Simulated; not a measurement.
## SiC (model cell, started as NiAs type): phonon inputs changed

Aim: a phonon run on SiC (model cell, started as NiAs type) at the usual settings, then tests of other inputs against it.

Method: DFT PBEsol, scalar-relativistic, plane waves, PAW.

The structure was built from a prototype and need not be the compound's stable phase.

## 1. The starting structure

Symmetry: P6_3/mmc, No. 194, hexagonal system. The conventional cell has a = 2.852 Å, b = 2.852 Å, c = 4.732 Å, α = 90.00°, β = 90.00°, γ = 120.00°. Nearest to Si lie 6 C at 2.03 Å and 2 Si at 2.37 Å. Nearest to C lie 6 Si at 2.03 Å. Farther neighbours are not listed.

## 2. Linear response at the zone centre

The cell comes from relaxations at this level that are not shown. The zone centre comes first: it holds the modes that light can see, as far as symmetry allows. No field response is asked, since the mesh shows no gap.

Contents of input.yaml:

```yaml
crystal:
  lattice:
    - [2.8523935196, 0.0, 0.0]
    - [-1.4261967598, 2.4702452496, 0.0]
    - [0.0, 0.0, 4.7322581433]
  atoms:
    - { symbol: Si, position: [0.0, 0.0, 0.0] }
    - { symbol: Si, position: [0.0, 0.0, 0.5] }
    - { symbol: C, position: [0.3333333333, 0.6666666667, 0.25] }
    - { symbol: C, position: [0.6666666667, 0.3333333333, 0.75] }
kpoints:
  mp_grid: { grid: [15, 15, 8] }
hamiltonian:
  xc: pbesol
scf:
  occupations: { method: methfessel_paxton, width: 0.15 }
output:
  eigenvalues: true
phonons:
  method: dfpt
```

The run is started by

```sh
> dft run input.yaml --threads 4 --pin off --max-ram 7168MiB --backend cpu --events-out ev --progress --plain --runs-dir out
```

Numbers of over 12 decimals in the logs are rounded to 6 here.

Output:

```text
Engine: dft, x86_64-unknown-linux-gnu
Pseudopotentials: kind: paw
Pseudopotential: Si, paw, valence charge 4, recommended cutoff 420 eV (normal), Si.paw
Pseudopotential: C, paw, valence charge 4, recommended cutoff 420 eV (normal), C.paw
Functional definition: PBEsol
  exchange = pbesol_x
  correlation = pbesol_c
Crystal: 4 atoms, lattice volume = 33.344 Å³
Basis set: ecut = 420 eV, 651 PW (Γ), exchange–correlation on 40×40×64 points (8 copies of the dense FFT grid, shifted against one another)
Bands: 12, of which v1, the nominal top of the filled ones, is band 8 counted from 1 (7 counted from 0)
Symmetry: 24 space group operations
k-points: 488 of 1800 (irreducible under 2 space group operations, time reversal used)
Non-local potential: Si, projectors of the file, l = 0: 2, l = 1: 2, l = 2: 2
Non-local potential: C, projectors of the file, l = 0: 2, l = 1: 2, l = 2: 1
PAW form: soft (Blöchl's): semilocal exchange-correlation on the pseudo side does not see the compensation charge
PAW frozen core: Si, regenerated for the run's functional, and the local potential with it (the file was generated under x = pbe(κ = 0.804, μ = 0.219515), c = pbe(β = 0.066725))
PAW frozen core: C, regenerated for the run's functional, and the local potential with it (the file was generated under x = pbe(κ = 0.804, μ = 0.219515), c = pbe(β = 0.066725))
PAW one-centre angular grid: Si, 110 points (default); XC on 64 Gauss nodes
PAW one-centre angular grid: C, 110 points (default); XC on 64 Gauss nodes
Initial density: superposition of atomic densities (neutral atoms: chi_scale 0, normalization atom), corrected by the library's trained network
Initial wavefunctions: pseudopotential atomic-orbital guess
Functional: x = pbesol(κ = 0.804, μ = 0.123457), c = pbesol(β = 0.046)
SCF iter   1: F=—  HF=-1734.589724 eV  |F-HF|=—  |Δ(HF+E_count)|=         —  Δρ=6.93e-3  dr2=1.41e-2  ethr=1.77e-3  ⟨swp⟩=5.2  Hψ=37830  notcnv=0
preconditioner: auto → none  [metal: Δε(μ)=0.017 eV  Ē_g=12.383 eV  σ=0.150 eV  W_gap=0.10  n_scr=2 (ndim 8)  ℏωp=25.7 eV  f_vac=0.000  D(μ)=0.37/eV (n_scr^D=2)  sad-step TF]
SCF iter   2: F=—  HF=-1734.586748 eV  |F-HF|=—  |Δ(HF+E_count)|=   2.98e-3  S|Δr|=    0.00e0  Δρ=3.42e-3  dr2=3.51e-3  ethr=8.83e-5  ⟨swp⟩=1.0  Hψ=9907  notcnv=0
SCF iter   3: F=—  HF=-1734.585875 eV  |F-HF|=—  |Δ(HF+E_count)|=   8.73e-4  S|Δr|=    0.00e0  Δρ=5.75e-4  dr2=1.06e-4  ethr=2.19e-5  ⟨swp⟩=2.0  Hψ=9761  notcnv=0
SCF iter   4: F=—  HF=-1734.585858 eV  |F-HF|=—  |Δ(HF+E_count)|=   1.67e-5  S|Δr|=    0.00e0  Δρ=1.27e-4  dr2=3.32e-6  ethr=6.61e-7  ⟨swp⟩=2.1  Hψ=8904  notcnv=0
SCF iter   5: F=—  HF=-1734.585859 eV  |F-HF|=—  |Δ(HF+E_count)|=   1.22e-6  S|Δr|=    0.00e0  Δρ=1.65e-5  dr2=8.40e-8  ethr=2.07e-8  ⟨swp⟩=2.1  Hψ=9575  notcnv=0
SCF iter   6: F=—  HF=-1734.585859 eV  |F-HF|=—  |Δ(HF+E_count)|=   6.80e-8  S|Δr|=    0.00e0  Δρ=2.57e-6  dr2=8.73e-10  ethr=5.25e-10  ⟨swp⟩=2.5  Hψ=9322  notcnv=0
SCF iter   7: F=—  HF=-1734.585859 eV  |F-HF|=—  |Δ(HF+E_count)|=  8.00e-10  S|Δr|=    0.00e0  Δρ=6.84e-7  dr2=1.36e-10  ethr=5.46e-12  ⟨swp⟩=2.3  Hψ=9386  notcnv=0
SCF iter   8: F=-1734.585859 eV  HF=-1734.585859 eV  |F-HF|=4.55e-13  |Δ(HF+E_count)|=  2.61e-11  S|Δr|=    0.00e0  Δρ=2.72e-8  dr2=1.47e-13  ethr=1.00e-12  ⟨swp⟩=4.0  Hψ=27586  notcnv=0
SCF 1 converged in 8 iterations: F = -1734.585859 eV  dr2 = 1.47e-13
  greatest PAW one-centre occupation: 0.646 electrons in one spin orbital (limit 2), on the C atom at site 3 (counted from 0), in its partial waves of l = 0
DFPT response loops at Γ: preconditioner auto → Kerker (q_TF=auto, 2.414 Å⁻¹) (partly filled bands, converged f_vac=0.000); β = 1.00, the filter's whole step (`scf.mixing.beta` (0.50) is not read by the response loops under this deck's `scf.mixing.preconditioner`; to damp them name `kerker` or `kerker_dos`, under which they read `scf.mixing.beta`, and type it under 1.00, their step now; both keys bind the ground state too); Broyden in place of MSR1
SCF converged after 8 iterations
Stability not checked: this state was not tested for a lower state beside it, because cold or Methfessel-Paxton smearing, or corrected tetrahedra, fill the levels in a way that the test cannot read (fill_not_monotonic; see scf.lower_state_search)
Free energy (F): -1734.585859 eV
Harris-Foulkes:  -1734.585859 eV  (|F-HF|=4.55e-13)
Internal energy: -1734.586157 eV  (E = F + TS)
E sigma→0 (E₀):  -1734.585934 eV
Entropy (-TS):   0.000298 eV (0.074 meV/atom)
Fermi energy:    13.670947 eV
--- Per-component energies (eV) ---
  E_band       = 105.586237
  E_kinetic    = 279.121771
  E_local      = -110.782956  (includes V_loc(G=0)·N_el)
  E_nonlocal   = 99.888904
  E_hartree    = 38.905811
  E_xc         = -212.166209
  E_vxc        = -222.377312  (∫ρ·V_xc dr)
  E_paw        = -1188.063602  (= ΣΔE_a)
  E_vpaw       = -18.075820  (= ΣTr[D̂ρ^β])
  E_aug_tail   = 0.000024  (compensation charges beyond the density's cutoff)
  E_ewald      = -641.595224
  E_core_change = 0.105322  (= ΣΔE_core)
  E_smearing   = 0.000298  (= −TS)
  E_closure    = 0.000000  (closes the sum)
  Σ components = -1734.585859   (vs F -1734.585859, Δ=0.00e0)
--- Band table (eV; the first three rows and the last of 488) ---
  k-point 0: bands = [... 4 lower, 13.0019, 13.5481, 13.5481, 13.8420, 19.2050, 19.5936, 21.3125, 21.9104]
  k-point 1: bands = [... 4 lower, 13.0333, 13.2172, 13.5410, 13.5410, 19.2944, 19.6044, 21.6383, 21.6383]
  k-point 2: bands = [... 4 lower, 13.1192, 13.1192, 13.5143, 13.5143, 19.4340, 19.6281, 21.1597, 21.1597]
  k-point 487: bands = [... 4 lower, 6.7310, 9.0752, 9.9253, 11.5035, 14.8545, 19.5762, 20.2642, 22.0807]
--- Phonons (Γ-DFPT): 4 representative perturbations + reference, on 488 of 1800 k-points (Σ response iterations 12) ---
  k mesh reduced under 2 symmetry operations, with k and −k counted as one. Each operation leaves every solved perturbation unchanged. A smaller set is not used because it would not reduce the number of displacements times k-points to solve
  ASR residual: 1.160e-5 → 0.000e0 eV/Å²; symmetrization residual: 1.569e-6 eV/Å²
  ASR residual per site (eV/Å²): 6.03e-6 6.03e-6 1.16e-5 1.16e-5
  Γ frequencies (cm⁻¹): 0.00 0.00 0.00 182.42 182.42 362.94 538.80 538.80 561.37 561.37 769.14 778.44
  non-analytic LO–TO correction: not included (Born effective charges unavailable; polar crystals: no LO–TO splitting at Γ)
```

It took 16 s on 4 threads of Intel Xeon Platinum 8488C (Sapphire Rapids), shared host; peak memory 1 GiB; 58 s of CPU time.

Numbers from this step:

```yaml
volume_per_atom: 8.336 Å³
gap_on_the_k_mesh: 0 eV
sum_rule_residual_before_enforcement: 1.16e-5 eV/Å²
point_group: 6/mmm
highest_optical_mode_at_the_zone_centre_no_lo_to_term: 778.4 cm⁻¹
lowest_optical_zone_centre_mode: 182.4 cm⁻¹
```

Patterns of degenerate modes are one choice out of their space. Modes at Γ, with each element's share of the kinetic energy:

```
mode  frequency (cm⁻¹)  symmetry  Si %  C %
   1               0.0  acoustic    70   30
   2               0.0  acoustic    70   30
   3               0.0  acoustic    70   30
   4             182.4       E2u   100    0
   5             182.4       E2u   100    0
   6             362.9       A2u    30   70
   7             538.8       E1u    30   70
   8             538.8       E1u    30   70
   9             561.4       E2g     0  100
  10             561.4       E2g     0  100
  11             769.1       B1g     0  100
  12             778.4       B2u   100    0
```

Displacements in mode 5 (182.4 cm⁻¹), the largest set to 1:
```
Si1  1.00  0.00  0.00
Si2 -1.00  0.00  0.00
C3   0.00  0.00  0.00
C4   0.00  0.00  0.00
```

Displacements in mode 10 (561.4 cm⁻¹), the largest set to 1:
```
Si1  0.00  0.00  0.00
Si2  0.00  0.00  0.00
C3   1.00  0.00  0.00
C4  -1.00  0.00  0.00
```

Before it was imposed, the acoustic sum rule was missed by 1.2e-5 eV/Å². Small misses are needed for a sound result but don't prove that mesh and cutoff are converged. The lowest optical mode is real, 182 cm⁻¹.

## 3. Phonons on a q mesh

Stability and thermal properties need the whole zone. Linear response on a 3×3×2 q mesh gives force constants as far as a supercell of that size would.

Edit input.yaml of step 2 so:

```diff
@@ -20 +20,9 @@
   method: dfpt
+  qmesh: [3, 3, 2]
+  temperatures: { t_max: 1000, t_step: 50 }
+  qpath:
+    path:
+      - [[0.0, 0.0, 0.0], [0.5, 0.0, 0.0], [0.33333333, 0.33333333, 0.0], [0.0, 0.0, 0.0], [0.0, 0.0, 0.5], [0.5, 0.0, 0.5], [0.33333333, 0.33333333, 0.5], [0.0, 0.0, 0.5]]
+      - [[0.5, 0.0, 0.5], [0.5, 0.0, 0.0]]
+      - [[0.33333333, 0.33333333, 0.5], [0.33333333, 0.33333333, 0.0]]
+    npoints: 10
```

Output:

```text
Warning: phonons: the dynamical matrix that this run interpolates holds no multipole term above the dipole-dipole one, and a site of this crystal is no centre of inversion, so its interpolated transverse optical and acoustic branches and sound speeds can stay off near Gamma, and the density of states and the thermodynamics with them. What a run solves at a wave vector of phonons.qpoints, Gamma apart, where the deck admits one, is free of this, and under fd what a larger phonons.supercell samples
[...]
Crystal: 4 atoms, lattice volume = 33.344 Å³
Basis set: ecut = 420 eV, 651 PW (Γ), exchange–correlation on 40×40×64 points (8 copies of the dense FFT grid, shifted against one another)
Bands: 12, of which v1, the nominal top of the filled ones, is band 8 counted from 1 (7 counted from 0)
Symmetry: 24 space group operations
k-points: 135 of 1800
[...]
SCF iter   1: F=—  HF=-1734.589720 eV  |F-HF|=—  |Δ(HF+E_count)|=         —  Δρ=6.93e-3  dr2=1.41e-2  ethr=1.77e-3  ⟨swp⟩=5.2  Hψ=10444  notcnv=0
[...]
SCF iter   8: F=-1734.585859 eV  HF=-1734.585859 eV  |F-HF|=4.55e-13  |Δ(HF+E_count)|=  2.52e-11  S|Δr|=    0.00e0  Δρ=2.77e-8  dr2=1.55e-13  ethr=1.00e-12  ⟨swp⟩=4.0  Hψ=7611  notcnv=0
SCF 1 converged in 8 iterations: F = -1734.585859 eV  dr2 = 1.55e-13
[...]
iter 1 solved again at ethr=1.45e-7 eV; its pass at ethr=3.10e-3 eV (dr2=2.32e-5 eV) is discarded
SCF iter   1: F=—  HF=-1734.585859 eV  |F-HF|=—  |Δ(HF+E_count)|=         —  Δρ=2.65e-7  dr2=2.14e-11  ethr=1.45e-7  ⟨swp⟩=2.9  Hψ=15213  notcnv=0
eigensolver tolerance schedule: the retry pair's looser diagonalisation over-reported the residual by 1082213.29 of it (diagonalisation noise at an unbounded share of the residual, at the tolerance the schedule requests for it); recorded, not acted on — ethr = c·dr2/N_el stays at c = 1.0e-1
[...]
SCF iter   2: F=—  HF=-1734.585859 eV  |F-HF|=—  |Δ(HF+E_count)|=   9.90e-8  S|Δr|=    0.00e0  Δρ=2.66e-7  dr2=2.42e-11  ethr=1.00e-12  ⟨swp⟩=3.3  Hψ=3731  notcnv=0
SCF iter   3: F=-1734.585859 eV  HF=-1734.585859 eV  |F-HF|=3.87e-12  |Δ(HF+E_count)|=  5.23e-12  S|Δr|=    0.00e0  Δρ=1.24e-7  dr2=4.71e-12  ethr=1.00e-12  ⟨swp⟩=1.3  Hψ=4308  notcnv=0
SCF 2 converged in 3 iterations: F = -1734.585859 eV  dr2 = 4.71e-12
phonons: the bands overlap, so this run is a metal and interpolates without the dipole-dipole term. If the crystal is really an insulator or semiconductor, its LO-TO splitting is missing
NSCF: frozen V_eff on 135 k-points
WARN: eigensolver did not converge in 9 slots of this pass, the one above among them; of largest residual over every band (k=5): 1 band(s) unlocked (lowest unlocked band 11, counted from 0; max residual 6.22e-4 eV among the unlocked bands, 6.22e-4 eV over every band); of lowest unlocked band (k=1): band 11
[...]
DFPT response loops at q = (0, 0, 0) (fractional): preconditioner auto → Kerker (q_TF=auto, 2.414 Å⁻¹) (partly filled bands, converged f_vac=0.000); β = 1.00, the filter's whole step (`scf.mixing.beta` (0.50) is not read by the response loops under this deck's `scf.mixing.preconditioner`; to damp them name `kerker` or `kerker_dos`, under which they read `scf.mixing.beta`, and type it under 1.00, their step now; both keys bind the ground state too); Broyden in place of MSR1
[...]
SCF converged after 8 iterations
[...]
Free energy (F): -1734.585859 eV
[...]
Internal energy: -1734.586157 eV  (E = F + TS)
E sigma→0 (E₀):  -1734.585934 eV
Entropy (-TS):   0.000298 eV (0.074 meV/atom)
Fermi energy:    13.670947 eV
[...]
--- Band table (eV; the first three rows and the last of 135) ---
  k-point 0: bands = [... 4 lower, 13.0019, 13.5481, 13.5481, 13.8420, 19.2050, 19.5936, 21.3125, 21.9104]
  k-point 1: bands = [... 4 lower, 13.0333, 13.2172, 13.5410, 13.5410, 19.2944, 19.6044, 21.6383, 21.6383]
  k-point 2: bands = [... 4 lower, 13.1192, 13.1192, 13.5143, 13.5143, 19.4340, 19.6281, 21.1597, 21.1597]
  k-point 134: bands = [... 4 lower, 5.4693, 5.4693, 12.5088, 12.5088, 17.5825, 17.5825, 18.3282, 18.3282]
--- Phonons (Γ-DFPT): 4 representative perturbations + reference (Σ response iterations 12) ---
  ASR residual: 1.258e-5 → 0.000e0 eV/Å²; symmetrization residual: 1.809e-7 eV/Å²
  ASR residual per site (eV/Å²): 6.33e-6 6.33e-6 1.26e-5 1.26e-5
[...]
--- Phonons (arbitrary-q DFPT): 6 irreducible q on the 3×3×2 mesh ---
  q = [0.0000, 0.0000, 0.0000] (star 1, of the zone-centre solve; hermiticity 1.09e-8, symmetrization 2.25e-15): -0.00 -0.00 0.00 182.42 182.42 362.94 538.80 538.80 561.37 561.37 769.14 778.44
  q = [0.0000, 0.0000, -0.5000] (star 1, 4 solved perturbations in 1135 linear systems a pass and spin channel, the states on 488 of 1800 k-point pairs; hermiticity 1.94e-8, symmetrization 1.31e-10): 131.43 131.43 131.43 131.43 475.39 475.39 576.50 576.50 576.50 576.50 746.96 746.96
[...]
sum rule: each row above includes the acoustic sum rule's correction from the zone centre's row sums; it moved no ω² by more than (0.53 cm⁻¹)²
  mesh force constants: q→R imaginary residual 1.33e-16; ASR residual 1.258e-5 → 0.000e0 eV/Å²; symmetrization residual 1.421e-14 eV/Å²
  interpolated dispersion: 93 rows × 12 modes
  density of states and harmonic sums: on the 27×27×14 q-mesh, interpolated from the force constants of a 3×3×2 supercell (no non-analytic term)
  largest difference from the sums on the solved wave vectors: F 1.38e-2 eV, S 2.81e-5 and C_V 1.43e-5 eV/K
  zero-point energy: 0.366334 eV/cell   skipped modes (ω ≤ 0): 3   left out of the sums: 2.45e-5 of the cell's modes: C_V's classical limit lies that fraction below 3 k_B per atom; for a crystal, a wire or a layer, F and S can be off by more, and a phonons.interpolated_qmesh denser along its periods is the remedy for the sampling
```

It took 94 s on 4 threads; peak memory 1.3 GiB; 5.9 min of CPU time.

Numbers from this step:

```yaml
sum_rule_residual_before_enforcement: 1.26e-5 eV/Å²
lowest_frequency_on_the_path: 0 cm⁻¹
highest_frequency_on_the_path_or_at_a_solved_wavevector: 822.6 cm⁻¹
mean_frequency: 492.5 cm⁻¹
debye_temperature_second_moment: 979 K
logarithmic_mean_frequency: 450.8 cm⁻¹
lowest_mode_on_the_q_mesh_acoustic_modes_at_gamma_apart: 131.4 cm⁻¹
zero_point_energy_per_atom: 91.58 meV
heat_capacity_at_300_k: 15.94 J/(mol atoms K)
vibrational_entropy_at_300_k: 11.15 J/(mol atoms K)
```

Frequencies (cm⁻¹) solved at each irreducible wavevector; negative means imaginary. Frequencies by wavevector, by row:

```
q in reciprocal lattice units  star  mode 1  mode 2  mode 3  mode 4  mode 10  mode 11  mode 12
                        0 0 0     1       0       0       0   182.4    561.4    769.1    778.4
                     0 0 -0.5     1   131.4   131.4   131.4   131.4    576.5      747      747
                   0 0.3333 0     6   147.3   242.7   245.3   335.7    689.6    754.5    795.6
                0 0.3333 -0.5     6   250.8   250.8   398.3   398.3    600.6    779.6    779.6
              0.3333 0.3333 0     2   158.4   345.4   345.4   428.4    740.4    759.3    759.3
           0.3333 0.3333 -0.5     2   350.9   350.9   437.4   437.4    677.9    781.5    781.5
```

Symmetry leaves 6 wavevectors to solve. The lowest mode among them, the acoustic zeros apart, lies at q = (0, 0, -0.5) and is real, 131 cm⁻¹.

(Part 1 of 2 ends here.)

[Logs are printed without paths, hosts, clocks, repeated set-up lines and the standing remarks that a program may print on its own settings, such as how far it seeks lower states.]

[Hosts, paths, dates, database ids (printed as entryN), source tags and the programs' standing remarks are cut or masked in the printed files.]
